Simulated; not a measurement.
# Electroresistance of TaC/ZnO/NbC, part 6 of 6

Both polarities of the barrier in TaC/ZnO/NbC, relaxed and compared. The lower electrode is TaC rock salt(111), the upper one NbC rock salt(111); the barrier is ZnO wurtzite(0001) (whole bilayers). In the first transport cell, after relaxation, the nearest pair of electrode and barrier is Ta–O at 2.08 Å, along the normal, at the lower face and C–Zn at 2.02 Å, along the normal, at the upper one. All share a net of side 3.168 Å, which strains the lower electrode by +0.0 %, the upper one by -0.4 % and the barrier by -3.7 %, against typed lattice constants near PBE's. The first steps treat the bulk electrodes alone.

PBE DFT, plane waves, PAW files (the session's first sound run).

So far. Step 9 (Conductance on a fine mesh, polarity Zn face on the …): G = 5.4e12 S/m² (1/G = 0.185 Ω µm²), 0.43 times the step before of this kind, a change inside the error estimates. The largest error estimate is 210 %, from the leads' potential steps. In the worse lead the potential repeats within 43 meV, which the program flags as too much for a lead, so G carries that doubt. Step 10 (Electroresistance): The two conductances carry error estimates of up to 137 % and 210 %, which the ratio inherits.

### 11. The same cell, other settings

This step: PBE DFT, plane waves, PAW files; ballistic transmission by layer matching between semi-infinite leads; changed: crystal.symmetry = {"detect": false}, kpoints.mp_grid.grid = [10, 10, 1].

System of this step: TaC/ZnO/NbC. The cell holds 38 atoms: 8 Ta, 15 C, 4 O, 4 Zn and 7 Nb. Cell: a = 3.168 Å, b = 3.168 Å, c = 62.866 Å, α = 90.0°, β = 90.0°, γ = 120.0°. Regions: left electrode, 15 atoms (8 Ta and 7 C); barrier, 8 atoms (4 O and 4 Zn); right electrode, 15 atoms (8 C and 7 Nb). Vacuum lies along c.

This run repeats an earlier one, its twin (the spectrum run, 8 atomic planes between the electrodes, O face on the lower electrode), with two settings changed (kpoints.mp_grid.grid, crystal.symmetry.detect; files written aside). It is meant to test whether the SCF mesh is converged and whether the numerical route changes the result or only the time. Where the input is shown as a difference, that is against the step before, not the twin.

The input, input.yaml:

```yaml
crystal:
  lattice:
    - [3.168, 0.0, 0.0]
    - [-1.584, 2.7435684792, 0.0]
    - [0.0, 0.0, 62.8658766811]
  atoms:
    - { symbol: Ta, position: [0.33333333, 0.66666667, 0.1113481648] }
    - { symbol: C, position: [0.66666667, 0.33333333, 0.1318846651] }
    - { symbol: Ta, position: [0.0, 0.0, 0.1524211654] }
    - { symbol: C, position: [0.33333333, 0.66666667, 0.1729576656] }
    - { symbol: Ta, position: [0.66666667, 0.33333333, 0.1934941659] }
    - { symbol: C, position: [0.0, 0.0, 0.2140306661] }
    - { symbol: Ta, position: [0.33333333, 0.66666667, 0.2345671664] }
    - { symbol: C, position: [0.66666667, 0.33333333, 0.2551036666] }
    - { symbol: Ta, position: [0.0, 0.0, 0.2756401669] }
    - { symbol: C, position: [0.33333333, 0.66666667, 0.2961766671] }
    - { symbol: Ta, position: [0.66666667, 0.33333333, 0.3167131674] }
    - { symbol: C, position: [0.0, 0.0, 0.3372496676] }
    - { symbol: Ta, position: [0.33333333, 0.66666667, 0.3577861679] }
    - { symbol: C, position: [0.66666667, 0.33333333, 0.3783226681] }
    - { symbol: Ta, position: [0.0, 0.0, 0.395157217] }
    - { symbol: O, position: [0.0, 0.0, 0.4282063651] }
    - { symbol: Zn, position: [0.33333333, 0.66666667, 0.441232968] }
    - { symbol: O, position: [0.33333333, 0.66666667, 0.4719429622] }
    - { symbol: Zn, position: [0.0, 0.0, 0.4848881063] }
    - { symbol: O, position: [0.0, 0.0, 0.5157122638] }
    - { symbol: Zn, position: [0.33333333, 0.66666667, 0.5284796961] }
    - { symbol: O, position: [0.33333333, 0.66666667, 0.5593351121] }
    - { symbol: Zn, position: [0.0, 0.0, 0.5725620281] }
    - { symbol: C, position: [0.0, 0.0, 0.6046325407] }
    - { symbol: Nb, position: [0.33333333, 0.66666667, 0.6207377169] }
    - { symbol: C, position: [0.66666667, 0.33333333, 0.6413464952] }
    - { symbol: Nb, position: [0.0, 0.0, 0.6619552735] }
    - { symbol: C, position: [0.33333333, 0.66666667, 0.6825640519] }
    - { symbol: Nb, position: [0.66666667, 0.33333333, 0.7031728302] }
    - { symbol: C, position: [0.0, 0.0, 0.7237816085] }
    - { symbol: Nb, position: [0.33333333, 0.66666667, 0.7443903868] }
    - { symbol: C, position: [0.66666667, 0.33333333, 0.7649991652] }
    - { symbol: Nb, position: [0.0, 0.0, 0.7856079435] }
    - { symbol: C, position: [0.33333333, 0.66666667, 0.8062167218] }
    - { symbol: Nb, position: [0.66666667, 0.33333333, 0.8268255002] }
    - { symbol: C, position: [0.0, 0.0, 0.8474342785] }
    - { symbol: Nb, position: [0.33333333, 0.66666667, 0.8680430568] }
    - { symbol: C, position: [0.66666667, 0.33333333, 0.8886518352] }
  symmetry: { detect: false }
kpoints:
  mp_grid: { grid: [10, 10, 1] }
scf:
  occupations: { method: fermi_dirac, width: 0.1 }
  max_iter: 150
hamiltonian:
  xc: pbe
output:
  transmission:
    kmesh: [12, 12]
    e_range: [-4, 2]
    de: 0.1
    leads: [[6, 8], [30, 32]]
  dos: { projected: true, e_range: [-6, 5], de: 0.05 }
  write_potential: true
  write_density: true
  volumetric_format: npy
```

On the command line:

```
dft run input.yaml --threads 4 --pin off --max-ram 10240MiB --backend cpu --events-out ev --progress --plain --runs-dir out
```

Numbers of over 12 decimals in the logs are rounded to 6 here.

The log of the run:

```text
[...]
Crystal: 38 atoms, lattice volume = 546.407 Å³
Basis set: ecut = 420 eV, 10603 PW (Γ)
Bands: 202, of which v1, the nominal top of the filled ones, is band 164 counted from 1 (163 counted from 0)
Symmetry: 1 space group operations
k-points: 52 of 100 (time reversal used)
[...]
SCF iter   1: F=—  HF=-130645.731215 eV  |F-HF|=—  |Δ(HF+E_count)|=         —  Δρ=1.47e-2  dr2=1.25e2  ethr=1.77e-3  ⟨swp⟩=8.9  Hψ=51784  notcnv=0  defer=14
[...]
SCF iter  11: F=-130644.861981 eV  HF=-130644.861981 eV  |F-HF|=3.72e-8  |Δ(HF+E_count)|=   1.08e-9  Δρ=2.58e-6  dr2=4.58e-8  ethr=3.06e-11  ⟨swp⟩=16.7  Hψ=39386  notcnv=0
SCF 1 converged in 11 iterations: F = -130644.861981 eV  dr2 = 4.58e-8
[...]
transmission: 416 of 4144 steps passed
transmission: 829 of 4144 steps passed
[...]
transmission: 4144 of 4144 steps passed
[...]
SCF converged after 11 iterations
Free energy (F): -130644.861981 eV
[...]
Internal energy: -130644.473972 eV  (E = F + TS)
E sigma→0 (E₀):  -130644.667977 eV
Entropy (-TS):   -0.388009 eV (-10.211 meV/atom)
Fermi energy:    12.099314 eV
[...]
--- Band table (eV; the first three rows and the last of 52) ---
  k-point 0: bands = [... 160 lower, 11.5568, 11.5825, 11.6489, 11.6489, 11.8512, 11.8512, 11.9768, 12.1293, ... 34 higher]
  k-point 1: bands = [... 160 lower, 11.4631, 11.6148, 11.6434, 11.6808, 11.8210, 12.0908, 12.1978, 12.2107, ... 34 higher]
  k-point 2: bands = [... 160 lower, 11.3409, 11.5196, 11.8865, 11.9321, 11.9474, 11.9731, 12.2551, 12.4001, ... 34 higher]
  k-point 51: bands = [... 160 lower, 11.5037, 11.9913, 12.0517, 12.1809, 12.4310, 12.5747, 12.6330, 13.2643, ... 34 higher]
--- Transmission ---
  basis      : 85 plane waves across, 56 finite elements along
  points     : 74, standing for a mesh of 12 x 12
[...]
channels       : 1.208333e0 a spin
[...]
slowest decay  : 0.2762 /Å at (0.3333, 0.3333)
[...]
channels       : 1.250000e0 a spin
[...]
slowest decay  : 0.3353 /Å at (0.3333, 0.3333)
  junction   : crystal 0 to crystal 1, 17.21 to 46.91 Å
    transmission   : 2.455260e-2 a spin
[...]
```

The job ended after 12 min (4 threads of Arm Neoverse V1, shared host; peak memory 6.5 GiB; 48 min of CPU time).

Residual by cycle:

cycle, log10 residual and a bar from the least value:
```
        1        2.1 ##############################
        2        1.4 ############################
        3       -0.4 ######################
        4       -1.5 ###################
        5       -2.5 ###############
        6       -3.9 ###########
        7       -4.5 #########
        8       -5.0 #######
        9       -5.9 #####
       10       -6.7 ##
       11       -7.3
```

The setting was moved on purpose (crystal.symmetry = {"detect": false} and kpoints.mp_grid.grid = [10, 10, 1]), yet the run converged, and its energy lies within 1 meV an atom of the base run's, at the same geometry.

The transmission at the Fermi level, both spins, is 0.0491 against 0.0624 in the twin: a change of -21 %, at 3.2 times the CPU time.

The two runs compared:

```csv
quantity,this run,sound run,difference
free energy (eV),-130644.86,-130644.84,-0.0256
Fermi energy (eV),12.099,12.104,-0.00508
"transmission at the Fermi level (a spin, zone mean)",0.024553,0.031206,-0.00665
channels of the upper lead,1.25,1.3333,-0.0833
potential step in the lower lead (meV),41,36.4,4.60
potential step in the upper lead (meV),50.9,66.1,-15.2
```

The two runs differ clearly in the potential step in the upper lead: 50.9 meV against 66.1 meV.

### 12. What came out

```json
{"conductance, O face on the lower electrode": "1.3e13 S/m²", "conductance, Zn face on the lower electrode": "5.4e12 S/m²"}
```

In words: The two polarities differ in conductance by a factor of 2.3, the better conductor being «O face on the lower electrode», a contrast that the error estimates leave in doubt. The polarity here is that of growth: the two cells are two junctions, and whether a field could switch one into the other isn't tested. The distance between the electrodes differs too: it is 13.17 against 12.95 Å. The program's largest error estimate on these conductances is 210 %, from the leads' potential steps, in the run that gave 5.4e12 S/m², so that value may be off by a large factor, and what is derived from it shares the doubt. In 2 of these 2 runs a lead's potential steps by more than 25 meV, which the program flags as too much. No spin-orbit coupling, phonons, disorder or image charges enter; the interfaces are ordered, one cell wide and lattice-matched by strain. Semilocal gaps are too small, which can bring a band edge of the barrier nearer to the Fermi level than it is.

[Logs are printed without paths, hosts, clocks, repeated set-up lines and the standing remarks that a program may print on its own settings, such as how far it seeks lower states.]

[Hosts, paths, dates, database ids (printed as entryN), source tags and the programs' standing remarks are cut or masked in the printed files.]
